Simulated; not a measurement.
# Pt(111) / 4.25 Å vacuum / Pt(111): current against voltage

How far does the current of Pt(111) / 4.25 Å vacuum / Pt(111) stay linear?

Calculated with an electronic-structure code; plane-wave DFT, PBE, PAW files; density and current solved under bias between two reservoirs (Landauer), atoms on ideal sites, in the first sound run; inputs show where later runs differ.

### 1. Starting point

The cell holds 22 atoms: 22 Pt. Its edges and angles: a = 2.773 Å, b = 2.773 Å, c = 63.535 Å, α = 90.0°, β = 90.0°, γ = 120.0°. It derives from Pt. Regions: left lead, 11 atoms (11 Pt); right lead, 11 atoms (11 Pt). Vacuum lies along c.

### 2. Under bias

The density is solved on a 8×8 mesh with one point along the slab's normal, since vacuum closes the cell; the transmission takes a finer 18×18 mesh, because tunnelling weighs small parts of the zone. The current is taken at 300 K, and the energy step of 0.036 eV resolves that Fermi function; the density is filled with the wider smearing of 0.1 eV, which the coarser mesh needs. The outer part of each lead acts as a reservoir.

Contents of input.yaml:

```yaml
crystal:
  lattice:
    - [2.7731313745, 0.0, 0.0]
    - [-1.3865656872, 2.4016022183, 0.0]
    - [0.0, 0.0, 63.5350457142]
  atoms:
    - { symbol: Pt, position: [0.0, 0.0, 0.1101754145] }
    - { symbol: Pt, position: [0.3333333333, 0.6666666667, 0.1458132623] }
    - { symbol: Pt, position: [0.6666666667, 0.3333333333, 0.18145111] }
    - { symbol: Pt, position: [0.0, 0.0, 0.2170889578] }
    - { symbol: Pt, position: [0.3333333333, 0.6666666667, 0.2527268055] }
    - { symbol: Pt, position: [0.6666666667, 0.3333333333, 0.2883646533] }
    - { symbol: Pt, position: [0.0, 0.0, 0.324002501] }
    - { symbol: Pt, position: [0.3333333333, 0.6666666667, 0.3596403488] }
    - { symbol: Pt, position: [0.6666666667, 0.3333333333, 0.3952781965] }
    - { symbol: Pt, position: [0.0, 0.0, 0.4309160443] }
    - { symbol: Pt, position: [0.3333333333, 0.6666666667, 0.466553892] }
    - { symbol: Pt, position: [0.0, 0.0, 0.533446108] }
    - { symbol: Pt, position: [0.3333333333, 0.6666666667, 0.5690839557] }
    - { symbol: Pt, position: [0.6666666667, 0.3333333333, 0.6047218035] }
    - { symbol: Pt, position: [0.0, 0.0, 0.6403596512] }
    - { symbol: Pt, position: [0.3333333333, 0.6666666667, 0.675997499] }
    - { symbol: Pt, position: [0.6666666667, 0.3333333333, 0.7116353467] }
    - { symbol: Pt, position: [0.0, 0.0, 0.7472731945] }
    - { symbol: Pt, position: [0.3333333333, 0.6666666667, 0.7829110422] }
    - { symbol: Pt, position: [0.6666666667, 0.3333333333, 0.81854889] }
    - { symbol: Pt, position: [0.0, 0.0, 0.8541867377] }
    - { symbol: Pt, position: [0.3333333333, 0.6666666667, 0.8898245855] }
kpoints:
  mp_grid: { grid: [8, 8, 1] }
hamiltonian:
  xc: pbe
scf:
  occupations: { method: fermi_dirac, width: 0.1 }
  max_iter: 80
output:
  current_voltage:
    leads: [[4, 5], [15, 16]]
    bias: [0.3, 0.6, 1.0, 1.5, 2.0]
    kmesh: [18, 18]
    de: 0.036
    electrode_ends: [10, 11]
  write_potential: true
  write_density: true
  volumetric_format: npy
  elf: true
```

Run with:

```sh
$ dft run input.yaml --threads 4 --pin off --max-ram 15360MiB --backend cpu --events-out ev --progress --plain --runs-dir out
```

Numbers of over 12 decimals in the logs are rounded to 6 here.

Output:

```text
Engine: dft, x86_64-unknown-linux-gnu
Pseudopotentials: kind: paw
Pseudopotential: Pt, paw, valence charge 18, recommended cutoff 420 eV (normal), Pt.paw
Functional definition: PBE
  parameter kappa = 0.804
  parameter beta = 0.066725
  exchange = pbe_x(kappa = kappa, mu = beta*pi^2/3)
  correlation = pbe_c(beta = beta)
Crystal: 22 atoms, lattice volume = 423.141 Å³
Basis set: ecut = 420 eV, 8313 PW (Γ)
Bands: 238, of which v1, the nominal top of the filled ones, is band 198 counted from 1 (197 counted from 0)
Symmetry: 12 space group operations
Space group: P-3m1 (ITA 164), of the structure as read, at distance tolerance 7.5e-5 Å
k-points: 10 of 64
Non-local potential: Pt, projectors of the file, l = 0: 3, l = 1: 2, l = 2: 2, l = 3: 1
PAW form: soft (Blöchl's): semilocal exchange-correlation on the pseudo side does not see the compensation charge
PAW one-centre angular grid: Pt, 590 points (default); XC on 64 Gauss nodes
Initial density: superposition of atomic densities (neutral atoms: chi_scale 0, normalization atom), corrected by the library's trained network
Initial wavefunctions: pseudopotential atomic-orbital guess
Functional: x = pbe(κ = 0.804, μ = 0.219515), c = pbe(β = 0.066725)
SCF iter   1: F=—  HF=-275504.302985 eV  |F-HF|=—  |Δ(HF+E_count)|=         —  Δρ=1.88e-2  dr2=6.67e1  ethr=1.77e-3  ⟨swp⟩=7.0  Hψ=9141  notcnv=0  defer=88
preconditioner: auto → LDOS  [metal: Δε(μ)=0.009 eV  Ē_g=8.291 eV  σ=0.100 eV  W_gap=0.02  n_scr=132 (ndim 8)  ℏωp=26.8 eV  f_vac=0.192  D(μ)=39.24/eV (n_scr^D=460)  β→1.0]
SCF iter   2: F=—  HF=-275504.111022 eV  |F-HF|=—  |Δ(HF+E_count)|=   1.92e-1  Δρ=2.59e-3  dr2=1.74e-1  ethr=1.77e-3  ⟨swp⟩=1.5  Hψ=2763  notcnv=0  defer=118
SCF iter   3: F=—  HF=-275504.118316 eV  |F-HF|=—  |Δ(HF+E_count)|=   7.29e-3  Δρ=1.51e-3  dr2=2.86e-2  ethr=4.41e-5  ⟨swp⟩=2.1  Hψ=3287  notcnv=0  defer=126
SCF iter   4: F=—  HF=-275504.117032 eV  |F-HF|=—  |Δ(HF+E_count)|=   1.28e-3  Δρ=9.00e-4  dr2=1.67e-2  ethr=7.23e-6  ⟨swp⟩=2.6  Hψ=3594  notcnv=0  defer=126
SCF iter   5: F=—  HF=-275504.115165 eV  |F-HF|=—  |Δ(HF+E_count)|=   1.87e-3  Δρ=3.14e-4  dr2=1.85e-3  ethr=4.22e-6  ⟨swp⟩=2.0  Hψ=3217  notcnv=0  defer=126
SCF iter   6: F=—  HF=-275504.115022 eV  |F-HF|=—  |Δ(HF+E_count)|=   1.42e-4  Δρ=1.12e-4  dr2=2.54e-4  ethr=4.66e-7  ⟨swp⟩=2.0  Hψ=3171  notcnv=0  defer=126
SCF iter   7: F=—  HF=-275504.115003 eV  |F-HF|=—  |Δ(HF+E_count)|=   1.98e-5  Δρ=5.41e-5  dr2=4.78e-5  ethr=6.41e-8  ⟨swp⟩=1.8  Hψ=2668  notcnv=0  defer=126
SCF iter   8: F=—  HF=-275504.116327 eV  |F-HF|=—  |Δ(HF+E_count)|=   1.32e-3  Δρ=2.24e-5  dr2=7.24e-6  ethr=1.21e-8  ⟨swp⟩=1.8  Hψ=2820  notcnv=0  defer=126
SCF iter   9: F=—  HF=-275504.116326 eV  |F-HF|=—  |Δ(HF+E_count)|=   2.28e-7  Δρ=9.20e-6  dr2=1.53e-6  ethr=1.83e-9  ⟨swp⟩=2.1  Hψ=2965  notcnv=0  defer=126
SCF iter  10: F=—  HF=-275504.116326 eV  |F-HF|=—  |Δ(HF+E_count)|=   3.40e-8  Δρ=2.58e-6  dr2=1.62e-7  ethr=3.86e-10  ⟨swp⟩=2.0  Hψ=3011  notcnv=0  defer=126
SCF iter  11: F=-275504.116326 eV  HF=-275504.116326 eV  |F-HF|=3.38e-8  |Δ(HF+E_count)|=   7.51e-9  Δρ=9.02e-7  dr2=3.49e-8  ethr=2.53e-11  ⟨swp⟩=11.0  Hψ=7638  notcnv=0
SCF 1 converged in 11 iterations: F = -275504.116326 eV  dr2 = 3.49e-8
  greatest PAW one-centre occupation: 1.000 electrons in one spin orbital (limit 2), on the Pt atom at site 13 (counted from 0), in its partial waves of l = 0
bias +0 V, iteration  1: dr2 1.40e-1 eV, mean Fermi level 17.0848 eV
bias +0 V, iteration  2: dr2 4.07e-3 eV, mean Fermi level 17.0832 eV
bias +0 V, iteration  3: dr2 2.28e-3 eV, mean Fermi level 17.0864 eV
bias +0 V, iteration  4: dr2 2.92e-4 eV, mean Fermi level 17.0857 eV
bias +0 V, iteration  5: dr2 7.58e-5 eV, mean Fermi level 17.0864 eV
bias +0 V, iteration  6: dr2 9.24e-6 eV, mean Fermi level 17.0861 eV
bias +0 V, iteration  7: dr2 2.81e-6 eV, mean Fermi level 17.0863 eV
bias +0 V, iteration  8: dr2 3.60e-7 eV, mean Fermi level 17.0861 eV
bias +0 V, iteration  9: dr2 6.31e-8 eV, mean Fermi level 17.0862 eV
bias +0.3 V, iteration  1: dr2 7.99e2 eV, mean Fermi level 17.0935 eV
bias +0.3 V, iteration  2: dr2 1.61e2 eV, mean Fermi level 17.0884 eV
bias +0.3 V, iteration  3: dr2 2.49e-1 eV, mean Fermi level 17.0857 eV
bias +0.3 V, iteration  4: dr2 2.98e-2 eV, mean Fermi level 17.0869 eV
bias +0.3 V, iteration  5: dr2 2.44e-3 eV, mean Fermi level 17.0870 eV
bias +0.3 V, iteration  6: dr2 1.48e-4 eV, mean Fermi level 17.0868 eV
bias +0.3 V, iteration  7: dr2 9.95e-6 eV, mean Fermi level 17.0868 eV
bias +0.3 V, iteration  8: dr2 1.13e-6 eV, mean Fermi level 17.0867 eV
bias +0.3 V, iteration  9: dr2 9.48e-7 eV, mean Fermi level 17.0867 eV
bias +0.3 V, iteration 10: dr2 9.48e-8 eV, mean Fermi level 17.0867 eV
bias +0.6 V, iteration  1: dr2 1.44e-2 eV, mean Fermi level 17.0877 eV
bias +0.6 V, iteration  2: dr2 1.41e-3 eV, mean Fermi level 17.0871 eV
bias +0.6 V, iteration  3: dr2 1.14e-5 eV, mean Fermi level 17.0872 eV
bias +0.6 V, iteration  4: dr2 2.42e-6 eV, mean Fermi level 17.0871 eV
bias +0.6 V, iteration  5: dr2 4.08e-6 eV, mean Fermi level 17.0871 eV
bias +0.6 V, iteration  6: dr2 2.92e-7 eV, mean Fermi level 17.0871 eV
bias +0.6 V, iteration  7: dr2 7.17e-8 eV, mean Fermi level 17.0871 eV
bias +1 V, iteration  1: dr2 3.49e-2 eV, mean Fermi level 17.0887 eV
bias +1 V, iteration  2: dr2 8.08e-2 eV, mean Fermi level 17.0874 eV
bias +1 V, iteration  3: dr2 4.72e-3 eV, mean Fermi level 17.0880 eV
bias +1 V, iteration  4: dr2 1.51e-4 eV, mean Fermi level 17.0877 eV
bias +1 V, iteration  5: dr2 3.99e-5 eV, mean Fermi level 17.0878 eV
bias +1 V, iteration  6: dr2 5.03e-5 eV, mean Fermi level 17.0878 eV
bias +1 V, iteration  7: dr2 7.41e-5 eV, mean Fermi level 17.0878 eV
bias +1 V, iteration  8: dr2 1.32e-6 eV, mean Fermi level 17.0878 eV
bias +1 V, iteration  9: dr2 3.62e-6 eV, mean Fermi level 17.0877 eV
bias +1 V, iteration 10: dr2 4.56e-7 eV, mean Fermi level 17.0878 eV
bias +1 V, iteration 11: dr2 1.79e-7 eV, mean Fermi level 17.0878 eV
bias +1 V, iteration 12: dr2 2.62e-8 eV, mean Fermi level 17.0878 eV
bias +1.5 V, iteration  1: dr2 2.77e-1 eV, mean Fermi level 17.0917 eV
bias +1.5 V, iteration  2: dr2 6.05e0 eV, mean Fermi level 17.0904 eV
[...]
bias +2 V, iteration  8: dr2 9.36e-4 eV, mean Fermi level 17.0945 eV
bias +2 V, iteration  9: dr2 2.10e-4 eV, mean Fermi level 17.0944 eV
bias +2 V, iteration 10: dr2 2.90e-4 eV, mean Fermi level 17.0944 eV
bias +2 V, iteration 11: dr2 4.15e-5 eV, mean Fermi level 17.0944 eV
bias +2 V, iteration 12: dr2 1.24e-5 eV, mean Fermi level 17.0945 eV
bias +2 V, iteration 13: dr2 2.26e-6 eV, mean Fermi level 17.0945 eV
bias +2 V, iteration 14: dr2 3.55e-6 eV, mean Fermi level 17.0945 eV
bias +2 V, iteration 15: dr2 1.72e-6 eV, mean Fermi level 17.0945 eV
bias +2 V, iteration 16: dr2 8.35e-7 eV, mean Fermi level 17.0945 eV
bias +2 V, iteration 17: dr2 4.06e-7 eV, mean Fermi level 17.0945 eV
bias +2 V, iteration 18: dr2 1.31e-7 eV, mean Fermi level 17.0945 eV
bias +2 V, iteration 19: dr2 4.69e-8 eV, mean Fermi level 17.0945 eV
transmission: 146 of 1443 steps passed
transmission: 290 of 1443 steps passed
[...]
transmission: 1443 of 1443 steps passed
WARN: The output density's exchange-correlation potential varies sharply where the density is thin. Do not read a vacuum level from v_tot or v_xc, or from such a field of the output density. On a cell that repeats whose density bears no net charge and no dipole along the vacuum's axis use v_es (v_loc + v_h of the components); under efield.dipole_correction with no amplitude use v_es + v_field, which holds any externa [...]
SCF converged after 11 iterations
Free energy (F): -275504.116326 eV
Harris-Foulkes:  -275504.116326 eV  (|F-HF|=3.38e-8)
Internal energy: -275502.808072 eV  (E = F + TS)
E sigma→0 (E₀):  -275503.462199 eV
Entropy (-TS):   -1.308255 eV (-59.466 meV/atom)
Fermi energy:    17.080815 eV
--- Per-component energies (eV) ---
  E_band       = -5276.280362
  E_kinetic    = 14033.133752
  E_local      = -699102.273847  (includes V_loc(G=0)·N_el)
  E_nonlocal   = 4396.829602
  E_hartree    = 344203.814559
  E_xc         = -5760.770227
  E_vxc        = -6664.537080  (∫ρ·V_xc dr)
  E_paw        = -207988.298024  (= ΣΔE_a)
  E_vpaw       = -6347.120245  (= ΣTr[D̂ρ^β])
  E_aug_tail   = 0.004420  (compensation charges beyond the density's cutoff)
  E_ewald      = 274714.751693
  E_smearing   = -1.308255  (= −TS)
  E_closure    = 0.000000  (closes the sum)
  Σ components = -275504.116326   (vs F -275504.116326, Δ=0.00e0)
--- Band table (eV; the first three rows and the last of 10) ---
  k-point 0: bands = [... 194 lower, 15.8592, 15.8592, 15.8784, 16.0459, 16.1686, 16.1686, 16.1696, 16.1696, ... 36 higher]
  k-point 1: bands = [... 194 lower, 15.7366, 15.8541, 15.9218, 15.9229, 16.0297, 16.1753, 16.2041, 16.2055, ... 36 higher]
  k-point 2: bands = [... 194 lower, 16.0737, 16.1281, 16.1293, 16.1822, 16.2905, 16.2921, 16.5737, 16.5758, ... 36 higher]
  k-point 9: bands = [... 194 lower, 17.1170, 17.1172, 17.1342, 17.1364, 21.0069, 21.0074, 21.0095, 21.0108, ... 36 higher]
--- Current–voltage curve ---
  leads      : [4, 5] from 7.00 to 29.64 and [15, 16] from 33.89 to 56.54 Å, reservoirs outside 21.41 and 42.13
  electrodes : end at 29.64 and 33.89 Å
  density    : 255 bands, filled at a thermal energy of 1.000e-1 eV; current at 300 K
  bias (V)   current (A)   every other point   every other energy   edges, levels   drop (V)   electrons moved   misfit (meV)   iterations
        +0      0.0000e0            0.0000e0             0.0000e0        0.0000e0     +0.000            0.00e0           27.2   9
      +0.3     3.5524e-6           3.3414e-6            3.5556e-6       3.4895e-9     +0.288           5.18e-3           27.9   10
      +0.6     7.1248e-6           6.8696e-6            7.1215e-6       2.8013e-8     +0.576           1.04e-2           28.4   7
        +1     1.1802e-5           1.1114e-5            1.1813e-5       3.5225e-9     +0.962           1.72e-2           28.8   12
      +1.5     1.7766e-5           1.7567e-5            1.7790e-5       1.0045e-8     +1.438           2.47e-2           28.5   22
        +2     2.3793e-5           2.4029e-5            2.3789e-5       9.3569e-9     +1.904           3.14e-2           28.7   19
  At 0 V the conductance is 1.2463e-5 S, 1.8714e14 S/m².
```

It took 10 min on 4 threads of AMD EPYC 9R14 (Zen 4), shared host; peak memory 3.6 GiB.

Numbers from this step:

```
free energy                 : -275504.1163 eV
energy at zero smearing     : -275503.4622 eV
Fermi energy                : 17.08 eV
conductance at 0 V          : 1.87e14 S/m²
conductance at 0 V per cell : 0.1609 G₀
current at 0.3 V            : 3.55e-6 A
voltage drop at 0.3 V       : 0.2881 V
current at 0.6 V            : 7.12e-6 A
voltage drop at 0.6 V       : 0.5763 V
current at 1 V              : 1.18e-5 A
voltage drop at 1 V         : 0.9622 V
current at 1.5 V            : 1.78e-5 A
voltage drop at 1.5 V       : 1.438 V
current at 2 V              : 2.38e-5 A
voltage drop at 2 V         : 1.904 V
cell area                   : 6.660 Å²
```

Cell area 6.660 Å². The current through one cell, I by bias:

```csv
bias (V),"current through one cell, I (μA)"
0.000,0
0.300,3.55
0.600,7.12
1.000,11.8
1.500,17.8
2.000,23.8
```

Curves for up to five of the biases; the window between the two Fermi levels is ±V/2. Transmission per spin, zone mean against energy, zero at the mean Fermi level; read off at these points:

```csv
energy (eV),0 V,0.3 V,0.6 V,1.5 V,2 V
-1.20,-,-,-,-,0.164
-1.00,-,-,-,0.165,0.191
-0.80,-,-,-,0.168,0.139
-0.65,-,-,-,0.197,0.139
-0.60,-,-,-,0.189,0.147
-0.54,-,-,0.244,0.166,0.168
-0.40,-,0.226,0.181,0.151,0.161
-0.36,-,0.239,0.176,0.165,0.156
-0.20,0.218,0.196,0.193,0.159,0.151
-0.11,0.195,0.174,0.157,0.181,0.164
0.00,0.152,0.156,0.144,0.129,0.162
0.11,0.152,0.129,0.142,0.134,0.168
0.20,0.121,0.122,0.131,0.149,0.124
0.40,-,0.118,0.126,0.146,0.163
0.60,-,-,-,0.139,0.161
0.80,-,-,-,0.142,0.151
1.00,-,-,-,0.124,0.136
1.20,-,-,-,-,0.115
```

Table of open channels of the leads at 0 V, zone mean by energy, zero at the Fermi level:

```csv
energy (eV),channels left,channels right
-0.288,1.84,1.84
-0.252,1.97,1.97
-0.216,2.06,2.06
-0.180,2.08,2.08
-0.144,2.04,2.04
-0.108,1.93,1.93
-0.072,1.90,1.90
-0.036,1.91,1.91
0.000,1.84,1.84
0.036,1.79,1.79
0.072,1.72,1.72
0.108,1.60,1.60
0.144,1.44,1.44
0.180,1.23,1.23
0.216,1.16,1.16
0.252,1.21,1.21
0.288,1.05,1.05
```

The Hartree potential energy less that at 0 V, planar mean by z:

```csv
z (Å),0.3 V (eV),0.6 V (eV),1 V (eV),1.5 V (eV),2 V (eV)
0.0,-0.00239,-0.00182,-0.00187,0.00192,0.00417
2.5,0.0672,0.137,0.229,0.346,0.463
5.0,0.134,0.270,0.450,0.676,0.904
7.5,0.150,0.300,0.500,0.752,1.01
10.0,0.150,0.300,0.500,0.751,1.00
12.5,0.148,0.297,0.495,0.744,0.996
15.0,0.146,0.292,0.487,0.730,0.976
17.5,0.145,0.289,0.482,0.720,0.958
20.0,0.144,0.287,0.478,0.714,0.947
22.5,0.146,0.290,0.484,0.725,0.963
25.0,0.147,0.296,0.493,0.735,0.971
27.5,0.148,0.294,0.492,0.738,0.981
30.0,0.143,0.286,0.473,0.675,0.863
32.5,-0.0932,-0.188,-0.309,-0.450,-0.600
35.0,-0.137,-0.276,-0.463,-0.693,-0.919
37.5,-0.141,-0.285,-0.477,-0.712,-0.940
40.0,-0.143,-0.287,-0.479,-0.715,-0.945
42.5,-0.144,-0.290,-0.485,-0.724,-0.956
45.0,-0.147,-0.296,-0.493,-0.737,-0.976
47.5,-0.149,-0.298,-0.497,-0.743,-0.987
50.0,-0.149,-0.298,-0.496,-0.743,-0.987
52.5,-0.149,-0.298,-0.497,-0.743,-0.987
55.0,-0.149,-0.299,-0.497,-0.745,-0.990
57.5,-0.150,-0.299,-0.498,-0.744,-0.989
60.0,-0.100,-0.197,-0.327,-0.482,-0.642
62.5,-0.0312,-0.0592,-0.0973,-0.140,-0.186
```

Electrostatic potential energy in the ca plane at fractional y = 0.667, with atoms of Pt within 0.2 Å of it. With pseudopotentials it is smooth inside the atoms' cores, unlike the true potential.

Ten even steps from '0' (-54 eV) to '9' (23 eV), each cell a mean:
```
57887557899889998656898755799988999999999999
57887557899889998656898755799988999999999999
78998778998667898767899877899766799999999999
89999889986213689888999988998411489999999999
99999999973000489999999999996100169999999999
99999999973000489999999999996200169999999999
89999889985112689989999988998411379999999999
78998778998656898877899877899755799999999999
```
Columns run along c (16.0 Å, from fractional 0.72 to 0.97 of the cell; values clipped at the 3rd and 97th percentile), rows up along a (2.8 Å). Atoms in or near the plane, at fractional coordinates: Pt at (0.78, 0.33), Pt at (0.89, 0.33).

ELF in the ca plane at fractional y = 0.667, with atoms of Pt within 0.2 Å of it. It is the smooth field of the valence electrons, not physical close to the nuclei.

Values, 5 rows by 16 columns, each cell a mean:
```
0.33 0.30 0.40 0.24 0.27 0.24 0.41 0.30 0.34 0.37 0.23 0.28 0.19 0.04 0.00 0.00
0.30 0.27 0.32 0.26 0.37 0.26 0.33 0.27 0.30 0.30 0.28 0.37 0.22 0.05 0.00 0.00
0.21 0.19 0.25 0.34 0.64 0.34 0.25 0.19 0.21 0.24 0.43 0.63 0.28 0.07 0.01 0.00
0.20 0.18 0.25 0.36 0.67 0.35 0.25 0.17 0.20 0.24 0.46 0.65 0.29 0.07 0.01 0.00
0.26 0.25 0.29 0.28 0.47 0.28 0.29 0.25 0.27 0.27 0.33 0.46 0.24 0.06 0.00 0.00
```
Columns run along c (16.0 Å, from fractional 0.72 to 0.97 of the cell), rows up along a (2.8 Å). Atoms in or near the plane, at fractional coordinates: Pt at (0.78, 0.33), Pt at (0.89, 0.33).

Valence density in the ca plane at fractional y = 0.667, with atoms of Pt within 0.2 Å of it. It is the smooth field of the valence electrons, not physical close to the nuclei.

Ten steps, logarithmic in the rise over the least value, from '0' (0 e/Å³) to '9' (11 e/Å³), each cell a mean:
```
64334665322333223565433566432333321000000000
64334665322333223565433566432333321000000000
54333454334565333454323454333455421000000000
33222333236887533333222333334688742000000000
22112222247999632222212222235899852100000000
22112222247999632222212222235899852100000000
32222333336888532333222333334788742000000000
43223454334565333444323454333466431000000000
```
Columns run along c (16.0 Å, from fractional 0.72 to 0.97 of the cell), rows up along a (2.8 Å). Atoms in or near the plane, at fractional coordinates: Pt at (0.78, 0.33), Pt at (0.89, 0.33).

The biased cycles converged, and the potential of a lead differs from one period to the next by at most 29 meV, within some hundredths of an eV as wanted.

By hand: at 2 V the transmission averages 0.153 per spin between −V/2 and V/2, so I ≈ G0 T V = 7.748×10⁻⁵ S × 0.153 × 2 V = 2.4e-5 A, against 2.4e-5 A from the program's sum.

### 3. Differences of the sweep

This step: plane-wave DFT, PBE, PAW files; density and current solved under bias between two reservoirs (Landauer), differences of the sweep.

Table of dI/dV by differences by bias:

```csv
bias (V),dI/dV by differences (G0 a cell)
0.150,0.153
0.450,0.154
0.800,0.151
1.250,0.154
1.750,0.156
```

[end of part 1 of 2]

[Logs are printed without paths, hosts, clocks, repeated set-up lines and the standing remarks that a program may print on its own settings, such as how far it seeks lower states.]

[Hosts, paths, dates, database ids (printed as entryN), source tags and the programs' standing remarks are cut or masked in the printed files.]
